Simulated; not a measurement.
# Simulated STM of Cr monolayer on Mg(0001), started antiferromagnetic, part 2 of 3

Aim: Tersoff-Hamann images and vacuum spectra of Cr monolayer on Mg(0001), started antiferromagnetic.

Plane-wave DFT, PBE, built-in PAW (the session's first sound run).

So far, work function, upper face (eV): step 2 (relaxing the slab) 4.09.

## (3) Band densities for the images

This step: plane-wave DFT, PBE, built-in PAW; Tersoff-Hamann images.

In the Tersoff-Hamann model the current follows the density of the states between the Fermi level and the bias, at the tip's place. That density is a faint tail, so the mesh is dense, empty bands are added and converged tightly, and narrow windows give the spectrum.

input.yaml

```yaml
crystal:
  lattice:
    - [6.42, 0.0, 0.0]
    - [1.605, 2.7799415461, 0.0]
    - [0.0, 0.0, 27.4038968511]
  atoms:
    - { symbol: Mg, position: [0.0, 0.0, 0.3101748648] }
    - { symbol: Mg, position: [0.5, 0.0, 0.3101748648] }
    - { symbol: Mg, position: [0.33333333, 0.66666667, 0.4052898046] }
    - { symbol: Mg, position: [0.83333333, 0.66666667, 0.4052898046] }
    - { symbol: Mg, position: [-0.00024797, 0.00024797, 0.5020047866] }
    - { symbol: Mg, position: [0.4997520832, 0.0002479168, 0.5020047686] }
    - { symbol: Mg, position: [0.3326767221, 0.6673232779, 0.597571804] }
    - { symbol: Mg, position: [0.8326769168, 0.6673230832, 0.5975718513] }
    - { symbol: Cr, position: [0.0048439948, -0.0048439948, 0.6813814406], spin: 3.0 }
    - { symbol: Cr, position: [0.5048442151, -0.0048442151, 0.6813813747], spin: -3.0 }
magnetization:
  spin_polarized: true
kpoints:
  mp_grid: { grid: [12, 24, 1] }
hamiltonian:
  xc: pbe
scf:
  occupations: { method: fermi_dirac, width: 0.05 }
  convergence: { dr2_threshold: 1.0e-09 }
  n_extra_bands: 22
efield:
  axis: 3
  dipole_correction: true
  ramp_position: 0.97
  ramp_width: 0.06
output:
  band_densities:
    - { e_range: [-0.2, 0] }
    - { e_range: [-0.7, 0] }
    - { e_range: [-1.5, 0] }
    - { e_range: [0, 0.2] }
    - { e_range: [0, 0.7] }
    - { e_range: [0, 1.5] }
    - { e_range: [-2.0, -1.8] }
    - { e_range: [-1.8, -1.6] }
    - { e_range: [-1.6, -1.4] }
    - { e_range: [-1.4, -1.2] }
    - { e_range: [-1.2, -1.0] }
    - { e_range: [-1.0, -0.8] }
    - { e_range: [-0.8, -0.6] }
    - { e_range: [-0.6, -0.4] }
    - { e_range: [-0.4, -0.2] }
    - { e_range: [0.2, 0.4] }
    - { e_range: [0.4, 0.6] }
    - { e_range: [0.6, 0.8] }
    - { e_range: [0.8, 1.0] }
    - { e_range: [1.0, 1.2] }
    - { e_range: [1.2, 1.4] }
    - { e_range: [1.4, 1.6] }
    - { e_range: [1.6, 1.8] }
    - { e_range: [1.8, 2.0] }
  band_residual_tolerance: 0.0001
  dos: { projected: true, e_range: [-5, 4] }
  write_potential: true
  write_density: true
  volumetric_format: npy
```

On the command line:

```
$ dft run input.yaml --threads 4 --pin off --max-ram 6144MiB --backend cpu --events-out ev --progress --plain --runs-dir out
```

Numbers of over 12 decimals in the logs are rounded to 6 here.

Output:

```text
[...]
Crystal: 10 atoms, lattice volume = 489.084 Å³
Basis set: ecut = 420 eV, 9587 PW (Γ)
Bands: 76, of which v1, the nominal top of the filled ones, is band 54 counted from 1 (53 counted from 0)
Symmetry: 2 space group operations
k-points: 85 of 288 (time reversal used)
[...]
Starting moments: Σ|m| = 6 μB on 2 of 10 sites
[...]
SCF iter   1: F=—  HF=-22142.228837 eV  |F-HF|=—  |Δ(HF+E_count)|=         —  Δρ=2.18e-2 (↑2.18e-2 ↓2.18e-2)  dr2=9.80e0  dr2_m=1.44e0  M=-0.000 μB ∫|m|=8.093 μB  β_m=0.30  ethr=3.10e-3  p=-0.000 e·Å  D=-1.36e-6 V/Å  ΔV_dip=0.00 eV  dr2_dipole=2.20e0  V_vac-E_F(+/−)=4.89/4.89 eV  ⟨swp⟩=11.2  Hψ=70820  notcnv=0  defer=733
[...]
SCF iter  12: F=-22141.595068 eV  HF=-22141.595068 eV  |F-HF|=2.26e-10  |Δ(HF+E_count)|=   3.03e-9  Δρ=1.83e-7 (↑1.07e-7 ↓1.83e-7)  dr2=4.82e-10  dr2_m=5.82e-11  M=-0.000 μB ∫|m|=9.115 μB  ethr=1.00e-12  p=-0.035 e·Å  D=-1.30e-2 V/Å  ΔV_dip=0.36 eV  dr2_dipole=1.91e-10  V_vac-E_F(+/−)=4.10/3.74 eV  ⟨swp⟩=20.3  Hψ=67515  notcnv=0
SCF 1 converged in 12 iterations: F = -22141.595068 eV  dr2 = 4.82e-10
[...]
solved again in the potential of the output density, not every published eigenvalue holds within its bar: in spin ↑, 538 eigenvalues moved, the lowest at band 9; the one that moved furthest (k=80, band 9), published at -67.757 eV, moved by 0.00021 eV, against a bar of 0.00014 eV; in spin ↓, 733 eigenvalues moved, the lowest at band 8; the one that moved furthest (k=80, band 8), published at -71.656 eV, moved by 0.000 [...]
[...]
SCF converged after 12 iterations
Magnetization: -0.0000 μB (54.0000 up, 54.0000 down)
Absolute magnetization: 9.1154 μB (∫|ρ↑−ρ↓|, with the PAW one-centre terms)
[...]
Per-site moments (μB) at R_I (Å): [(-0.00259351, 1.319268), (0.00259345, 1.319268), (0.00390231, 1.319268), (-0.00390231, 1.319268), (0.00383882, 1.322895), (-0.00383907, 1.322896), (0.00241369, 1.209488), (-0.00241396, 1.209486), (3.960912, 1.209488), (-3.960912, 1.209486)]
Free energy (F): -22141.595068 eV
[...]
Internal energy: -22141.549810 eV  (E = F + TS)
E sigma→0 (E₀):  -22141.572439 eV
Entropy (-TS):   -0.045257 eV (-4.526 meV/atom)
Fermi energy:    0.882170 eV
Dipole field:    D = -0.012996 V/Å  (p = -0.035125 e·Å, saw-weighted, corrected)
Work function:   Φ+ = 4.0962 eV   Φ− = 3.7401 eV
[...]
--- Band table (eV; the first three rows and the last of 170) ---
  k-point 0 ↑: bands = [... 50 lower, -0.1048, -0.0308, 0.1178, 0.1357, 0.4057, 0.7772, 1.0691, 1.9087, ... 18 higher]
  k-point 1 ↑: bands = [... 50 lower, -0.2344, 0.0762, 0.1047, 0.1398, 0.4856, 0.6858, 1.2587, 1.7115, ... 18 higher]
  k-point 2 ↑: bands = [... 50 lower, -0.0071, 0.0074, 0.0338, 0.2453, 0.5856, 0.8069, 1.4266, 1.7046, ... 18 higher]
  k-point 84 ↓: bands = [... 50 lower, 0.3751, 0.6011, 1.2022, 1.5764, 1.6264, 2.1884, 2.3384, 2.4247, ... 18 higher]
--- Band densities, each state counted as filled ---
  window                                       electrons  max residual (eV)  cut levels
  e_range: [-0.2, 0]                 0.631944 + 0.631944             4.0e-6           0
  e_range: [-0.7, 0]                 2.010417 + 2.010417             4.0e-6           0
  e_range: [-1.5, 0]                 6.427083 + 6.427083             4.0e-6           0
  e_range: [0, 0.2]                  0.447917 + 0.447917             8.0e-6           0
  e_range: [0, 0.7]                  1.770833 + 1.770833             2.4e-5           0
  e_range: [0, 1.5]                  4.260417 + 4.260417             2.5e-5           0
  e_range: [-2, -1.8]                0.635417 + 0.635417             2.1e-6           0
  e_range: [-1.8, -1.6]              0.899306 + 0.899306             2.0e-6           0
  e_range: [-1.6, -1.4]              0.902778 + 0.902778             1.6e-6           0
  e_range: [-1.4, -1.2]              1.527778 + 1.527778             1.7e-6           0
  e_range: [-1.2, -1]                1.055556 + 1.055556             3.5e-6           0
  e_range: [-1, -0.8]                0.968750 + 0.968750             3.5e-6           0
  e_range: [-0.8, -0.6]              0.798611 + 0.798611             3.5e-6           0
  e_range: [-0.6, -0.4]              0.434028 + 0.434028             3.5e-6           0
  e_range: [-0.4, -0.2]              0.569444 + 0.569444             3.5e-6           0
  e_range: [0.2, 0.4]                0.500000 + 0.500000             8.4e-6           0
  e_range: [0.4, 0.6]                0.638889 + 0.638889             2.4e-5           0
  e_range: [0.6, 0.8]                0.461806 + 0.461806             1.9e-5           0
  e_range: [0.8, 1]                  0.496528 + 0.496528             2.0e-5           0
  e_range: [1, 1.2]                  0.562500 + 0.562500             1.4e-5           0
  e_range: [1.2, 1.4]                0.729167 + 0.729167             2.0e-5           0
  e_range: [1.4, 1.6]                0.805556 + 0.805556             2.5e-5           0
  e_range: [1.6, 1.8]                0.763889 + 0.763889             3.2e-5           0
  e_range: [1.8, 2]                  1.017361 + 1.017361             2.9e-5           0
```

It took 3 min on 4 threads of Intel Xeon Platinum 8488C (Sapphire Rapids), shared host; peak memory 5.9 GiB; 12 min of CPU time.

Reading the cycles: dr2 is the Hartree energy of the density residual (eV), the measure of convergence; HF is the Harris–Foulkes estimate of the energy, which meets the free energy F at convergence.

Numbers from this step:

```yaml
energy_at_zero_smearing: -22141.5724 eV
work_function_upper_face: 4.096 eV
work_function_lower_face: 3.740 eV
dipole_along_the_normal: -0.03513 e·Å
decay_constant_at_minus_0p2_v: 1.034 Å⁻¹
decay_constant_at_minus_0p7_v: 1.048 Å⁻¹
decay_constant_at_minus_1p5_v: 1.102 Å⁻¹
decay_constant_at_plus_0p2_v: 1.042 Å⁻¹
decay_constant_at_plus_0p7_v: 1.030 Å⁻¹
decay_constant_at_plus_1p5_v: 0.9204 Å⁻¹
step_between_the_vacuum_levels: 0.3561 eV
```

Tip height over the top atom over a1 and a2. Constant current at the density 6.317e-05 e/Å^3, sample bias +0.2 V, tip polarisation 0.4 along the up spin.

Ten even steps from '0' (3.41 Å) to '9' (3.60 Å):
```
99987543210001123457899
99987643210001123456789
99987643210001122356789
99987643210001122346789
89987643210000122345678
88887643210000122345678
88887643210000122345677
78877643210000123345667
77776543210000123345667
77776543210000123445666
66666543210000123455666
66665543210000123455666
66665543210000123456666
76665443210000123456677
76665433210000123566777
77665432210000123567777
87665432210000123567888
87765432210000123567888
88765432210000123567899
98765432210000123567899
99876432210000123567899
99876532210000123567899
99876543210000123467899
99986543210001123467899
```
Columns: a1 from 0 to 0.978; rows upwards: a2 from 0 to 0.958.

Tip height over the top atom over a1 and a2. Constant current at the density 2.303e-04 e/Å^3, sample bias +0.7 V, tip polarisation 0.4 along the up spin.

Ten even steps from '_' (3.39 Å) to '@' (3.61 Å):
```
@@@@@@%%##**==--::..________..::--==**##%%@@@@
@@@@@@%%##**==--::..________..::--==++##%%@@@@
@@@@@@%%##**==--::..________..::--==++**##%%@@
@@@@@@%%##**==--::..________..::--==++**##%%@@
@@@@@@%%##**++--::..________..::--==++**##%%%%
%%@@%%%%##**++--::..________..::--==++**####%%
%%%%%%%%##**++--::..________..::--==++++**##%%
%%%%%%####**++--::..________..::--==++++**####
##%%%%####**==--::..________..::--==++++**####
########**++==--::..________..::--==++****####
########**++==--::..________..::--==++****####
######****++==--::..________..::--==++****####
######****++==--::..________..::==++****######
######****++==--::..________..::==++**########
######**++++==--::..________..--==++**########
%%####**++++==--::..________..--==++**##%%%%%%
%%%%##**++++==--::..________..--==++**##%%%%%%
%%%%##**++++==--::..________..::==++####%%%%%%
@@%%####**++==--::..________..::==++##%%%%@@@@
@@%%%%##**++==--::..________..::==++##%%%%@@@@
@@@@%%##**++==--::..________..::==++**%%@@@@@@
@@@@%%##**++==--::..________..::==++**%%@@@@@@
@@@@@@%%**++==--::..________..::--++**##%%@@@@
@@@@@@%%##++==--::..________..::--++**##%%@@@@
```
Columns: a1 from 0 to 0.978; rows upwards: a2 from 0 to 0.958.

Tip height over the top atom over a1 and a2. Constant current at the density 9.148e-05 e/Å^3, sample bias -0.2 V.

Ten even steps from '_' (3.481 Å) to '@' (3.520 Å):
```
@@@@@@##**======++##%%@@@@@@%%**++====++**%%@@
@@@@@@%%**++======**##@@@@@@%%##++======++##%%
%%@@@@%%**++==--==++**%%@@@@%%##++==----++**##
##%%%%%%##++==----==++##%%%%%%##++==----==++**
**##%%%%##++==--::--==**##%%%%##++==--::--==++
++**####**++==::::::--==**######++==--::::--==
--++******++==::....::--++******++==--::..::--
::==++****++==::......::--++++**++==--......::
..::==++++++==::..____..::--++++++==--....__..
__..--========--..______..::========--::..____
__..::--======--::..______..--======--::..____
____..::--====--::..______..::--====----..____
____..::--======--::..______..::--====--::..__
______..::--======--::..____..::--======--::..
....__..::--==++====--....__..::--==++====--::
::......::--==++++++==--::....::--==++++++==--
--::::..::--==++****++==--::..::--==++****++==
++--::::::--==++**##**++==--::::--==++**##**++
**++--------==**######**++==--::--==++**######
##**++------==**##%%%%##**++==----==++##%%%%%%
%%##**====--==++##%%@@%%##**++==--==++##%%%%%%
@@%%##++======++##%%@@@@%%##**======++**%%@@@@
@@@@%%**++====++**%%@@@@@@%%**++====++**##@@@@
@@@@%%##++====++**##@@@@@@@@##**======++##%%@@
```
Columns: a1 from 0 to 0.978; rows upwards: a2 from 0 to 0.958.

Tip height over the top atom over a1 and a2. Constant current at the density 1.995e-04 e/Å^3, sample bias -0.7 V, tip polarisation 0.4 along the up spin.

Ten even steps from '_' (3.41 Å) to '@' (3.59 Å):
```
@@@@@@%%##++==::....______....::--==++##%%@@@@
@@@@@@%%##++==--....______....::--==++##%%@@@@
@@@@@@%%##++==--....______....::--==++**%%%%@@
@@@@@@%%##**==--....______....::--==++**##%%@@
@@@@@@%%##**==--....______....::--==++**##%%@@
@@@@%%%%##**==--::..________..::--==++**##%%%%
%%%%%%%%##++==--::..________..::--==++**##%%%%
%%%%%%####++==--::..________..::--==++**####%%
%%%%%%##**++==--::__________..::--==++**####%%
%%%%####**++==--::__________..::--==++**####%%
%%######**++==--::..________..::--==++**######
######****++==--....________..::--==++**######
%%####****++==--....________..::--==++**####%%
%%####**++====::....________..::--==**####%%%%
%%####**++==--::....________..::--++**####%%%%
%%%%##**++==--::....________..::--++**##%%%%%%
%%%%##**++==--::....________..::--++**##%%%%%%
@@%%##**++==--::....________..::--++**##%%@@@@
@@%%%%##++==--::....________..::--++**##%%@@@@
@@@@%%##**==--::....________..::--++**##%%@@@@
@@@@%%##**++--::....________..::--++**##%%@@@@
@@@@%%##**++--::....________..::--==**##%%@@@@
@@@@@@%%**++==::....______....::--==**##%%@@@@
@@@@@@%%**++==::....______....::--==**##%%@@@@
```
Columns: a1 from 0 to 0.978; rows upwards: a2 from 0 to 0.958.

Density over a1 and a2. Constant height 3.5 Å over the top atom, sample bias +1.5 V, tip polarisation 0.4 along the up spin.

Values in units of 1e-4 e/Å³, 12 rows by 16 columns, each cell a mean:
```
7.4 7.3 7.1 6.7 6.3 5.9 5.6 5.4 5.4 5.5 5.7 6.0 6.3 6.7 7.1 7.3
7.3 7.3 7.1 6.8 6.3 5.9 5.6 5.4 5.4 5.5 5.7 5.9 6.2 6.6 6.9 7.2
7.2 7.2 7.1 6.8 6.4 5.9 5.6 5.4 5.4 5.5 5.7 5.9 6.2 6.5 6.8 7.0
7.0 7.0 7.0 6.7 6.4 5.9 5.6 5.4 5.4 5.5 5.7 5.9 6.2 6.4 6.7 6.9
6.8 6.9 6.8 6.6 6.3 5.9 5.6 5.4 5.4 5.5 5.7 6.0 6.2 6.4 6.6 6.7
6.8 6.8 6.7 6.5 6.3 5.9 5.6 5.4 5.4 5.5 5.8 6.1 6.3 6.5 6.6 6.7
6.8 6.7 6.6 6.4 6.2 5.9 5.6 5.4 5.4 5.5 5.8 6.1 6.4 6.6 6.7 6.8
6.9 6.8 6.6 6.4 6.1 5.9 5.6 5.4 5.4 5.5 5.8 6.2 6.5 6.8 6.9 6.9
7.0 6.9 6.6 6.4 6.1 5.8 5.6 5.4 5.4 5.5 5.8 6.2 6.6 6.9 7.1 7.1
7.2 7.0 6.7 6.4 6.1 5.8 5.6 5.4 5.4 5.5 5.8 6.1 6.6 6.9 7.2 7.2
7.3 7.2 6.9 6.5 6.2 5.8 5.6 5.4 5.4 5.5 5.7 6.1 6.5 6.9 7.2 7.4
7.4 7.3 7.0 6.6 6.2 5.9 5.6 5.4 5.4 5.5 5.7 6.0 6.4 6.8 7.2 7.4
```
Columns: a1 from 0 to 0.978; rows upwards: a2 from 0 to 0.958.

The local density of states 4 A over the top atom by energy, zero at the Fermi level; values in e/(Å³ eV):

```tsv
energy (eV)	mean over the cell	over the first top atom	over the second top atom	over Cr (atom 9)
-1.90	7.7e-6	7.5e-6	7.5e-6	7.5e-6
-1.70	1.5e-5	1.4e-5	1.4e-5	1.4e-5
-1.50	2.5e-5	2.3e-5	2.3e-5	2.3e-5
-1.30	4.4e-5	4.3e-5	4.3e-5	4.3e-5
-1.10	5.9e-5	6.0e-5	6.0e-5	6.0e-5
-0.90	4.0e-5	4.0e-5	4.0e-5	4.0e-5
-0.70	2.4e-5	2.3e-5	2.3e-5	2.3e-5
-0.50	4.5e-5	4.7e-5	4.7e-5	4.7e-5
-0.30	1.3e-4	1.3e-4	1.3e-4	1.3e-4
-0.10	1.6e-4	1.7e-4	1.7e-4	1.7e-4
0.10	1.1e-4	1.2e-4	1.2e-4	1.2e-4
0.30	1.3e-4	1.4e-4	1.4e-4	1.4e-4
0.50	1.2e-4	1.2e-4	1.2e-4	1.2e-4
0.70	8.9e-5	9.0e-5	9.0e-5	9.0e-5
0.90	1.0e-4	1.0e-4	1.1e-4	1.0e-4
1.10	1.6e-4	1.6e-4	1.6e-4	1.6e-4
1.30	3.7e-4	3.7e-4	3.7e-4	3.7e-4
1.50	3.1e-4	3.1e-4	3.1e-4	3.1e-4
1.70	2.6e-4	2.5e-4	2.5e-4	2.5e-4
1.90	3.2e-4	3.1e-4	3.1e-4	3.1e-4
```

The spin polarisation of the vacuum states at 4 A by energy, zero at the Fermi level:

```tsv
energy (eV)	mean over the cell	over the first top atom	over the second top atom	over Cr (atom 9)
-1.90	-2.0e-5	-0.0235	0.0244	-0.0235
-1.70	-1.1e-5	-0.116	0.116	-0.116
-1.50	-2.0e-5	-0.0439	0.0408	-0.0439
-1.30	-5.7e-5	0.261	-0.254	0.261
-1.10	-8.7e-5	0.506	-0.505	0.506
-0.90	-8.6e-5	0.470	-0.466	0.470
-0.70	-5.7e-5	0.219	-0.216	0.219
-0.50	-9.1e-5	0.446	-0.444	0.446
-0.30	-7.4e-5	0.292	-0.294	0.292
-0.10	-9.3e-5	0.431	-0.429	0.431
0.10	-8.7e-5	0.396	-0.394	0.396
0.30	-1.1e-4	0.543	-0.540	0.543
0.50	-9.2e-5	0.420	-0.419	0.420
0.70	-9.3e-5	0.435	-0.434	0.435
0.90	-7.9e-5	0.281	-0.280	0.281
1.10	-1.1e-4	0.430	-0.430	0.430
1.30	-9.0e-5	0.227	-0.226	0.227
1.50	-7.8e-5	0.185	-0.182	0.185
1.70	-4.7e-5	-0.0178	0.0200	-0.0178
1.90	-3.3e-5	-0.161	0.160	-0.161
```

States from 0 to 0.2 eV. Table of planar mean of the window's density by height over the top atom:

```tsv
height over the top atom (Å)	planar mean of the window's density (e/Å³)
1.50	0.00248
1.75	0.00171
2.00	0.00113
2.25	7.2e-4
2.50	4.5e-4
2.75	2.8e-4
3.00	1.7e-4
3.25	1.0e-4
3.50	6.3e-5
3.75	3.8e-5
4.00	2.2e-5
4.25	1.3e-5
4.50	7.8e-6
4.75	4.6e-6
5.00	2.7e-6
5.25	1.5e-6
5.50	9.0e-7
5.75	5.2e-7
6.00	3.0e-7
6.25	1.7e-7
6.50	9.8e-8
6.75	5.6e-8
7.00	3.2e-8
```

Projected DOS per atom over height of the atomic layer and energy from the Fermi level. Layers: Mg2 Mg2 Mg2 Mg2 Cr2 from below.

Ten even steps from '0' (0.05 states/eV) to '9' (4.51 states/eV), each cell a mean:
```
00001
00001
00005
00003
00005
00004
00002
00001
00001
00001
00001
00004
00009
00007
00003
00001
00000
00000
00000
00000
00000
00000
```
Columns: height of the atomic layer (Å) from 8.5 to 18.7 (not evenly spaced); rows upwards: energy from the Fermi level (eV) from -4.97 to 3.92.

Site moment by atom:

```tsv
atom	site moment (μB)
Mg1	0.00
Mg2	0.00
Mg3	0.00
Mg4	0.00
Mg5	0.00
Mg6	0.00
Mg7	0.00
Mg8	0.00
Cr9	3.96
Cr10	-3.96
```

(Continued in part 3 of 3.)

[Logs are printed without paths, hosts, clocks, repeated set-up lines and the standing remarks that a program may print on its own settings, such as how far it seeks lower states.]

[Hosts, paths, dates, database ids (printed as entryN), source tags and the programs' standing remarks are cut or masked in the printed files.]
